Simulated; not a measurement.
## Simulated STM of W2COS MXene, 2 layers, AA

What would an STM show on W2COS MXene, 2 layers, AA at several biases?

Method: plane-wave DFT, PBE-D3(BJ), built-in PAW, in the first sound run; inputs show where later runs differ.

### 1. Starting point

The cell holds 10 atoms: 2 S, 4 W, 2 C and 2 O. Cell: a = 3.125 Å, b = 3.125 Å, c = 58.184 Å, α = 90.0°, β = 90.0°, γ = 120.0°. Vacuum lies along c.

As a file:

```cif
data_structure
_symmetry_space_group_name_H-M 'P 1'
_symmetry_Int_Tables_number 1
_cell_length_a 3.1254
_cell_length_b 3.1254
_cell_length_c 58.1845
_cell_angle_alpha 90.000
_cell_angle_beta 90.000
_cell_angle_gamma 120.000
_cell_volume 492.21
loop_
_atom_site_label
_atom_site_type_symbol
_atom_site_fract_x
_atom_site_fract_y
_atom_site_fract_z
_atom_site_occupancy
S1 S 0.33333 0.66667 0.38326 1
W2 W 0.66667 0.33333 0.41320 1
C3 C 0.00000 0.00000 0.43439 1
W4 W 0.33333 0.66667 0.45559 1
O5 O 0.66667 0.33333 0.47465 1
S6 S 0.33333 0.66667 0.52535 1
W7 W 0.66667 0.33333 0.55529 1
C8 C 0.00000 0.00000 0.57648 1
W9 W 0.33333 0.66667 0.59768 1
O10 O 0.66667 0.33333 0.61674 1
```

### 2. Relaxing the slab

The starting cell is a guess, so the in-plane lattice and the atoms are relaxed first, with the slab cut off from its images along the normal.

input.yaml reads:

```yaml
crystal:
  lattice:
    - [3.125408, 0.0, 0.0]
    - [-1.562704, 2.7066827252, 0.0]
    - [0.0, 0.0, 58.1844764806]
  atoms:
    - { symbol: S, position: [0.3333333333, 0.6666666667, 0.3832637389] }
    - { symbol: W, position: [0.6666666667, 0.3333333333, 0.4132002413] }
    - { symbol: C, position: [0.0, 0.0, 0.4343949448] }
    - { symbol: W, position: [0.3333333333, 0.6666666667, 0.4555896483] }
    - { symbol: O, position: [0.6666666667, 0.3333333333, 0.4746495957] }
    - { symbol: S, position: [0.3333333333, 0.6666666667, 0.5253504043] }
    - { symbol: W, position: [0.6666666667, 0.3333333333, 0.5552869067] }
    - { symbol: C, position: [0.0, 0.0, 0.5764816102] }
    - { symbol: W, position: [0.3333333333, 0.6666666667, 0.5976763137] }
    - { symbol: O, position: [0.6666666667, 0.3333333333, 0.6167362611] }
  periodic: [true, true, false]
kpoints:
  mp_grid: { grid: [10, 10, 1] }
hamiltonian:
  xc: pbe
  dispersion: d3bj
scf:
  occupations: { method: fermi_dirac, width: 0.05 }
  convergence: { dr2_threshold: 1.0e-09 }
relax:
  f_tol: 0.015
  max_steps: 90
  cell: {}
output:
  write_potential: true
  write_density: true
  volumetric_format: npy
```

Launch:

```
dft run input.yaml --threads 2 --pin off --max-ram 3072MiB --backend cpu --events-out ev --progress --plain --runs-dir out
```

Numbers of over 12 decimals in the logs are rounded to 6 here.

Log:

```text
Warning: relax.cell: scf.convergence.dr2_threshold = 1e-9 eV is looser than the 1.79782543085e-10 eV advised for a relaxation that steers and ends on the stress (1e-10 eV for each atom of the cell: 10, times the square of relax.cell.stress_2d_tol = 0.05 N/m over 23.6 Å (the atoms' height at the walk's start and 5 Å past either face), 2.120e-2 GPa, over a crystal's default 0.05). What an SCF threshold leaves in a stress goes as its square root, and in the free energy as the threshold itself, and one threshold admits the most on a small cell: [figures from the program's tests cut] Set scf.convergence.dr2_threshold to 1.79782543085e-10 eV or tighter. [rest of the remark cut]
Engine: dft, aarch64-unknown-linux-gnu
Pseudopotentials: kind: paw
Pseudopotential: S, paw, valence charge 6, recommended cutoff 420 eV (normal), S.paw
Pseudopotential: W, paw, valence charge 14, recommended cutoff 420 eV (normal), W.paw
Pseudopotential: C, paw, valence charge 4, recommended cutoff 420 eV (normal), C.paw
Pseudopotential: O, paw, valence charge 6, recommended cutoff 420 eV (normal), O.paw
Functional definition: PBE
  parameter kappa = 0.804
  parameter beta = 0.066725
  exchange = pbe_x(kappa = kappa, mu = beta*pi^2/3)
  correlation = pbe_c(beta = beta)
Crystal: 10 atoms, lattice volume = 492.211 Å³
Basis set: ecut = 420 eV, 9519 PW (Γ), exchange–correlation on 48×48×800 points (8 copies of the dense FFT grid, shifted against one another)
Bands: 54, of which v1, the nominal top of the filled ones, is band 44 counted from 1 (43 counted from 0)
Symmetry: 6 space group operations
Space group: P3m1 (ITA 156), of the structure as read, at distance tolerance 7.9e-5 Å
k-points: 14 of 100 (time reversal used)
Non-local potential: S, projectors of the file, l = 0: 2, l = 1: 2, l = 2: 2
Non-local potential: W, projectors of the file, l = 0: 3, l = 1: 2, l = 2: 2, l = 3: 1
Non-local potential: C, projectors of the file, l = 0: 2, l = 1: 2, l = 2: 1
Non-local potential: O, projectors of the file, l = 0: 2, l = 1: 2, l = 2: 1
PAW form: soft (Blöchl's): semilocal exchange-correlation on the pseudo side does not see the compensation charge
PAW one-centre angular grid: S, 110 points (default); XC on 64 Gauss nodes
PAW one-centre angular grid: W, 590 points (default); XC on 64 Gauss nodes
PAW one-centre angular grid: C, 110 points (default); XC on 64 Gauss nodes
PAW one-centre angular grid: O, 110 points (default); XC on 64 Gauss nodes
Initial density: superposition of atomic densities (neutral atoms: chi_scale 0, normalization atom), corrected by the library's trained network
Initial wavefunctions: pseudopotential atomic-orbital guess
Functional: x = pbe(κ = 0.804, μ = 0.219515), c = pbe(β = 0.066725)
SCF iter   1: F=—  HF=-44983.385941 eV  |F-HF|=—  |Δ(HF+E_count)|=         —  Δρ=1.11e-2  dr2=4.51e1  ethr=1.77e-3  ⟨swp⟩=14.4  Hψ=5342  notcnv=0
preconditioner: auto → LDOS  [metal: Δε(μ)=0.013 eV  Ē_g=8.376 eV  σ=0.050 eV  W_gap=0.06  n_scr=36 (ndim 8)  ℏωp=12.5 eV  f_vac=0.713  D(μ)=6.44/eV (n_scr^D=28)  β→1.0]
SCF iter   2: F=—  HF=-44983.149192 eV  |F-HF|=—  |Δ(HF+E_count)|=   2.37e-1  Δρ=2.58e-3  dr2=5.16e-1  ethr=1.77e-3  ⟨swp⟩=1.8  Hψ=919  notcnv=0  defer=7
SCF iter   3: F=—  HF=-44983.146098 eV  |F-HF|=—  |Δ(HF+E_count)|=   3.09e-3  Δρ=9.74e-4  dr2=2.86e-2  ethr=5.86e-4  ⟨swp⟩=2.1  Hψ=1031  notcnv=0  defer=15
SCF iter   4: F=—  HF=-44983.147765 eV  |F-HF|=—  |Δ(HF+E_count)|=   1.67e-3  Δρ=3.78e-4  dr2=3.36e-3  ethr=3.26e-5  ⟨swp⟩=3.6  Hψ=1699  notcnv=0  defer=15
SCF iter   5: F=—  HF=-44983.147776 eV  |F-HF|=—  |Δ(HF+E_count)|=   1.14e-5  Δρ=2.29e-4  dr2=1.17e-3  ethr=3.82e-6  ⟨swp⟩=3.1  Hψ=1694  notcnv=0  defer=15
SCF iter   6: F=—  HF=-44983.147719 eV  |F-HF|=—  |Δ(HF+E_count)|=   5.75e-5  Δρ=3.27e-5  dr2=6.06e-6  ethr=1.33e-6  ⟨swp⟩=3.1  Hψ=1249  notcnv=0  defer=15
SCF iter   7: F=—  HF=-44983.147278 eV  |F-HF|=—  |Δ(HF+E_count)|=   4.40e-4  Δρ=1.29e-5  dr2=1.73e-6  ethr=6.89e-9  ⟨swp⟩=4.1  Hψ=2132  notcnv=0  defer=15
SCF iter   8: F=—  HF=-44983.147280 eV  |F-HF|=—  |Δ(HF+E_count)|=   1.30e-6  Δρ=3.77e-6  dr2=1.70e-7  ethr=1.97e-9  ⟨swp⟩=3.6  Hψ=1707  notcnv=0  defer=15
SCF iter   9: F=—  HF=-44983.147280 eV  |F-HF|=—  |Δ(HF+E_count)|=   3.87e-7  Δρ=1.17e-6  dr2=1.00e-8  ethr=1.93e-10  ⟨swp⟩=3.0  Hψ=1581  notcnv=0  defer=15
SCF iter  10: F=—  HF=-44983.147280 eV  |F-HF|=—  |Δ(HF+E_count)|=   5.89e-8  Δρ=3.56e-7  dr2=3.03e-9  ethr=1.14e-12  ⟨swp⟩=15.5  Hψ=8073  notcnv=0
SCF iter  11: F=-44983.147280 eV  HF=-44983.147280 eV  |F-HF|=2.98e-10  |Δ(HF+E_count)|=   2.27e-8  Δρ=9.50e-8  dr2=3.52e-11  ethr=1.14e-12  ⟨swp⟩=13.2  Hψ=6682  notcnv=0
SCF 1 converged in 11 iterations: F = -44983.147280 eV  dr2 = 3.52e-11
  greatest PAW one-centre occupation: 1.000 electrons in one spin orbital (limit 2), on the W atom at site 8 (counted from 0), in its partial waves of l = 0
relax step   1: F+E_penalty+E_count = -44983.14728008 eV  Δ(F+E_penalty+E_count) = +0.000e0 eV  max|allowed force component| = 1.952e0 eV/Å  Δτ_max = 0.0000 Å  P = -15.443 N/m  Ω = 492.211 Å³  fix = [c, alpha, beta]  reactions: c +0.000 N/m  (11 SCF iters, accepted)
Crystal: 10 atoms, lattice volume = 486.360 Å³
Basis set: ecut = 420 eV, 9447 PW (Γ), exchange–correlation on 48×48×800 points (8 copies of the dense FFT grid, shifted against one another)
Initial density: handed on by an earlier stage of this run
Initial wavefunctions: those handed on with the density
iter 1 solved again at ethr=1.25e-3 eV; its pass at ethr=3.10e-3 eV (dr2=1.10e0 eV) is discarded
SCF iter   1: F=—  HF=-44983.902000 eV  |F-HF|=—  |Δ(HF+E_count)|=         —  Δρ=1.11e-2  dr2=1.12e0  ethr=1.25e-3  ⟨swp⟩=2.0  Hψ=5904  notcnv=0
preconditioner: auto → LDOS  [metal: Δε(μ)=0.075 eV  Ē_g=8.805 eV  σ=0.050 eV  W_gap=0.34  n_scr=38 (ndim 8)  ℏωp=12.6 eV  f_vac=0.721  D(μ)=3.59/eV (n_scr^D=20)  β→1.0]
SCF iter   2: F=—  HF=-44983.854214 eV  |F-HF|=—  |Δ(HF+E_count)|=   4.78e-2  Δρ=5.82e-3  dr2=7.29e-1  ethr=1.25e-3  ⟨swp⟩=4.1  Hψ=1614  notcnv=0
SCF iter   3: F=—  HF=-44983.781499 eV  |F-HF|=—  |Δ(HF+E_count)|=   7.27e-2  Δρ=8.59e-4  dr2=5.08e-3  ethr=8.28e-4  ⟨swp⟩=3.1  Hψ=1433  notcnv=0  defer=19
SCF iter   4: F=—  HF=-44983.786523 eV  |F-HF|=—  |Δ(HF+E_count)|=   5.02e-3  Δρ=7.45e-4  dr2=2.89e-3  ethr=5.77e-6  ⟨swp⟩=4.4  Hψ=2174  notcnv=0  defer=19
SCF iter   5: F=—  HF=-44983.785829 eV  |F-HF|=—  |Δ(HF+E_count)|=   6.93e-4  Δρ=2.14e-4  dr2=2.28e-4  ethr=3.28e-6  ⟨swp⟩=3.1  Hψ=1420  notcnv=0  defer=19
[...]
relax step   4: F+E_penalty+E_count = -44983.91594287 eV  Δ(F+E_penalty+E_count) = -8.197e-2 eV  max|allowed force component| = 4.170e-1 eV/Å  Δτ_max = 0.1935 Å  P = -4.203 N/m  Ω = 505.492 Å³  energy of the carried Pulay correction = -6.826e-3 eV  fix = [c, alpha, beta]  reactions: c -0.000 N/m  (10 SCF iters, accepted)
relax step   5: F+E_penalty+E_count = -44983.93767199 eV  Δ(F+E_penalty+E_count) = -2.173e-2 eV  max|allowed force component| = 9.079e-2 eV/Å  Δτ_max = 0.0557 Å  P = -0.486 N/m  Ω = 502.243 Å³  energy of the carried Pulay correction = -5.173e-3 eV  fix = [c, alpha, beta]  reactions: c -0.000 N/m  (9 SCF iters, accepted)
relax step   6: F+E_penalty+E_count = -44983.93858308 eV  Δ(F+E_penalty+E_count) = -9.111e-4 eV  max|allowed force component| = 1.466e-1 eV/Å  Δτ_max = 0.0442 Å  P = +0.392 N/m  Ω = 502.666 Å³  energy of the carried Pulay correction = -5.389e-3 eV  fix = [c, alpha, beta]  reactions: c +0.000 N/m  (9 SCF iters, accepted)
relax step   7: F+E_penalty+E_count = -44983.93932399 eV  Δ(F+E_penalty+E_count) = -7.409e-4 eV  max|allowed force component| = 1.745e-2 eV/Å  Δτ_max = 0.0059 Å  P = +0.001 N/m  Ω = 502.784 Å³  energy of the carried Pulay correction = -5.449e-3 eV  fix = [c, alpha, beta]  reactions: c +0.000 N/m  (7 SCF iters, accepted)
relax step   8: F+E_penalty+E_count = -44983.93936918 eV  Δ(F+E_penalty+E_count) = -4.519e-5 eV  max|allowed force component| = 2.103e-3 eV/Å  Δτ_max = 0.0033 Å  P = -0.002 N/m  Ω = 502.789 Å³  energy of the carried Pulay correction = -5.451e-3 eV  fix = [c, alpha, beta]  reactions: c -0.000 N/m  (7 SCF iters, accepted)
relax step   9: F+E_penalty+E_count = -44983.94558885 eV  Δ(F+E_penalty+E_count) = -6.220e-3 eV  max|allowed force component| = 2.449e-3 eV/Å  Δτ_max = 0.0000 Å  P = +0.129 N/m  Ω = 502.789 Å³  fix = [c, alpha, beta]  reactions: c +0.000 N/m  stress off target by 1.29e-1 N/m on what of the cell is left free  SCF on the basis re-selected at this cell (its energy is not comparable with the rows above)  (5 SCF iters)
relax step  10: F+E_penalty+E_count = -44983.94553493 eV  Δ(F+E_penalty+E_count) = +5.392e-5 eV  max|allowed force component| = 1.050e-3 eV/Å  Δτ_max = 0.0011 Å  P = +0.040 N/m  Ω = 502.917 Å³  energy of the carried Pulay correction = -6.685e-5 eV  fix = [c, alpha, beta]  reactions: c +0.000 N/m  (6 SCF iters, accepted)
iter 1 solved again at ethr=3.14e-7 eV; its pass at ethr=3.10e-3 eV (dr2=2.76e-4 eV) is discarded
SCF iter   1: F=—  HF=-44983.945812 eV  |F-HF|=—  |Δ(HF+E_count)|=         —  Δρ=1.22e-5  dr2=2.32e-8  ethr=3.14e-7  ⟨swp⟩=7.6  Hψ=9565  notcnv=0
eigensolver tolerance schedule: the retry pair's looser diagonalisation over-reported the residual by 11891.76 of it (diagonalisation noise at an unbounded share of the residual, at the tolerance the schedule requests for it); recorded, not acted on — ethr = c·dr2/N_el stays at c = 1.0e-1
SCF iter   2: F=—  HF=-44983.945599 eV  |F-HF|=—  |Δ(HF+E_count)|=   2.13e-4  Δρ=1.54e-6  dr2=1.33e-8  ethr=2.64e-11  ⟨swp⟩=8.9  Hψ=4289  notcnv=0
SCF iter   3: F=-44983.945599 eV  HF=-44983.945597 eV  |F-HF|=2.20e-6  |Δ(HF+E_count)|=   2.19e-6  Δρ=5.06e-7  dr2=7.55e-10  ethr=1.14e-12  ⟨swp⟩=19.6  Hψ=9449  notcnv=0
SCF 11 converged in 3 iterations: F = -44983.945599 eV  dr2 = 7.55e-10
relax step  11: F+E_penalty+E_count = -44983.94559941 eV  Δ(F+E_penalty+E_count) = -6.448e-5 eV  max|allowed force component| = 1.055e-3 eV/Å  Δτ_max = 0.0000 Å  P = +0.041 N/m  Ω = 502.917 Å³  fix = [c, alpha, beta]  reactions: c +0.000 N/m  stress off target by 4.06e-2 N/m on what of the cell is left free  SCF on the basis re-selected at this cell (its energy is not comparable with the rows above)  (3 SCF iters)
basis re-selected at this cell: Δ(F+E_penalty+E_count) = -6.448e-5 eV, ΔP = +0.001 N/m vs the last step (what re-selecting the basis moved, of the pressure what is left beyond the Pulay correction that the steps carried, after the strain that the cell walked since its last selection, with what the two solves' SCF thresholds leave and, on support functions, any second-order correction that the steps lacked; it is no m [...]
WARN: The output density's exchange-correlation potential varies sharply where the density is thin. Do not read a vacuum level from v_tot or v_xc, or from such a field of the output density. On a cell that repeats whose density bears no net charge and no dipole along the vacuum's axis use v_es (v_loc + v_h of the components); under efield.dipole_correction with no amplitude use v_es + v_field, which holds any externa [...]
SCF converged after 3 iterations
Free energy (F): -44983.945599 eV
Harris-Foulkes:  -44983.945597 eV  (|F-HF|=2.20e-6)
Internal energy: -44983.907367 eV  (E = F + TS)
E sigma→0 (E₀):  -44983.926483 eV
Entropy (-TS):   -0.038232 eV (-3.823 meV/atom)
Fermi energy:    -5.322773 eV
--- Per-component energies (eV) ---
  E_band       = -2420.147945
  E_kinetic    = 2552.436210
  E_local      = -797646.897354  (includes V_loc(G=0)·N_el)
  E_nonlocal   = 206.160538
  E_hartree    = 397251.482455
  E_xc         = -1508.926757
  E_vxc        = -1441.789468  (∫ρ·V_xc dr)
  E_paw        = -35963.589678  (= ΣΔE_a)
  E_vpaw       = -593.039226  (= ΣTr[D̂ρ^β])
  E_aug_tail   = 0.004612  (compensation charges beyond the density's cutoff)
  E_ewald      = 390128.711265
  E_disp       = -3.288658  (pairwise vdW)
  E_smearing   = -0.038232  (= −TS)
  E_closure    = -0.000000  (closes the sum)
  Σ components = -44983.945599   (vs F -44983.945599, Δ=0.00e0)
--- Forces (eV/Å), atoms counted from 1 ---
  atom   1  S      0.00000000     0.00000000     0.00010456
  atom   2  W     -0.00000000     0.00000000     0.00051973
  atom   3  C      0.00000000    -0.00000000    -0.00018104
  atom   4  W      0.00000000    -0.00000000    -0.00105744
  atom   5  O      0.00000000     0.00000000     0.00058780
  atom   6  S      0.00000000    -0.00000000    -0.00002105
  atom   7  W     -0.00000000     0.00000000     0.00078455
  atom   8  C      0.00000000    -0.00000000    -0.00050726
  atom   9  W      0.00000000    -0.00000000    -0.00065046
  atom  10  O     -0.00000000     0.00000000     0.00039757
  max |Σ_I F_I| component: 2.30e-5 eV/Å
--- 2D stress c σ (N/m, compression-positive) ---
        0.040612       0.000000      -0.000000
        0.000000       0.040612       0.000000
       -0.000000       0.000000       0.000000
  P = ½ c Tr σ = 0.0406 N/m
--- Band table (eV; the first three rows and the last of 14) ---
  k-point 0: bands = [... 40 lower, -6.6438, -6.6438, -6.6065, -6.6065, -6.4900, -6.3684, -4.7287, -4.7287, ... 6 higher]
  k-point 1: bands = [... 40 lower, -7.2552, -7.1955, -6.4134, -6.3609, -5.9454, -5.8294, -4.6435, -4.6305, ... 6 higher]
  k-point 2: bands = [... 40 lower, -7.9436, -7.7539, -6.1716, -6.1187, -5.4978, -5.3172, -4.6358, -4.5315, ... 6 higher]
  k-point 13: bands = [... 40 lower, -6.4884, -6.3312, -6.1185, -6.0648, -5.3502, -5.3275, -3.9988, -3.8572, ... 6 higher]
  the weakly bound empty levels are not read free of the cell's end (no_gap_told)
--- Relaxed structure (9 steps of the walk, 9 accepted, 2 SCFs on fresh bases) ---
  F+E_penalty+E_count = -44983.94559941 eV   max|allowed force component| = 1.055e-3 eV/Å   (the final SCF, on the basis selected at the relaxed cell)
  cell:  # Å, volume = 502.9172 Å³
    - [3.159216, 0, 0]
    - [-1.579608, 2.735962, 0]
    - [0, 0, 58.1844764806]
  atoms:
    - { symbol: S, position: [0.333333, 0.666667, 0.392283] }
    - { symbol: W, position: [0.666667, 0.333333, 0.420683] }
    - { symbol: C, position: [0, 0, 0.439964] }
    - { symbol: W, position: [0.333333, 0.666667, 0.458229] }
    - { symbol: O, position: [0.666667, 0.333333, 0.477435] }
    - { symbol: S, position: [0.333333, 0.666667, 0.523417] }
    - { symbol: W, position: [0.666667, 0.333333, 0.551688] }
    - { symbol: C, position: [0, 0, 0.571041] }
    - { symbol: W, position: [0.333333, 0.666667, 0.589386] }
    - { symbol: O, position: [0.666667, 0.333333, 0.608504] }
```

Elapsed: 4 min, on 2 threads of Arm Neoverse V2, shared host; peak memory 0.87 GiB; 7.9 min of CPU time.

The steps of the relaxation:

| step | energy less that of the first step (eV) | largest force component (eV/Å) | volume (Å³) |
| --- | --- | --- | --- |
| 1 | 0.0000 | 1.9525 | 492.21 |
| 2 | -0.6380 | 0.6233 | 486.36 |
| 3 | -0.6867 | 0.8427 | 507.10 |
| 4 | -0.7687 | 0.4170 | 505.49 |
| 5 | -0.7904 | 0.0908 | 502.24 |
| 6 | -0.7913 | 0.1466 | 502.67 |
| 7 | -0.7920 | 0.0174 | 502.78 |
| 8 | -0.7921 | 0.0021 | 502.79 |
| 9* | -0.7983 | 0.0024 | 502.79 |
| 10 | -0.7983 | 0.0010 | 502.92 |
| 11* | -0.7983 | 0.0011 | 502.92 |

Relaxation steps marked * repeat the geometry before them on a plane-wave basis chosen anew for their cell, so energy and pressure can jump there.

The run keeps the 6 symmetry operations that it works with, so distortions that break them were not tested.

```
cell as run  before  after  change
      a (Å)   3.125  3.159  +1.1 %
      b (Å)   3.125  3.159  +1.1 %
```

The atoms that moved most (Å, along periodic axes as changes of fractional coordinates times the final cell, across vacuum about the mean position):

```
atom     dx     dy      dz  length
  S1  0.000  0.000   0.525   0.525
  W9  0.000  0.000  -0.482   0.482
 O10  0.000  0.000  -0.479   0.479
  W2  0.000  0.000   0.435   0.435
  C3  0.000  0.000   0.324   0.324
  C8  0.000  0.000  -0.317   0.317
  W7  0.000  0.000  -0.209   0.209
  O5  0.000  0.000   0.162   0.162
```

This step gave:

```
energy at zero smearing : -44983.9265 eV
```

The lattice constant a goes from 3.125 to 3.159 Å.

(Part 1 of 3 ends here.)

[Logs are printed without paths, hosts, clocks, repeated set-up lines and the standing remarks that a program may print on its own settings, such as how far it seeks lower states.]

[Hosts, paths, dates, database ids (printed as entryN), source tags and the programs' standing remarks are cut or masked in the printed files.]
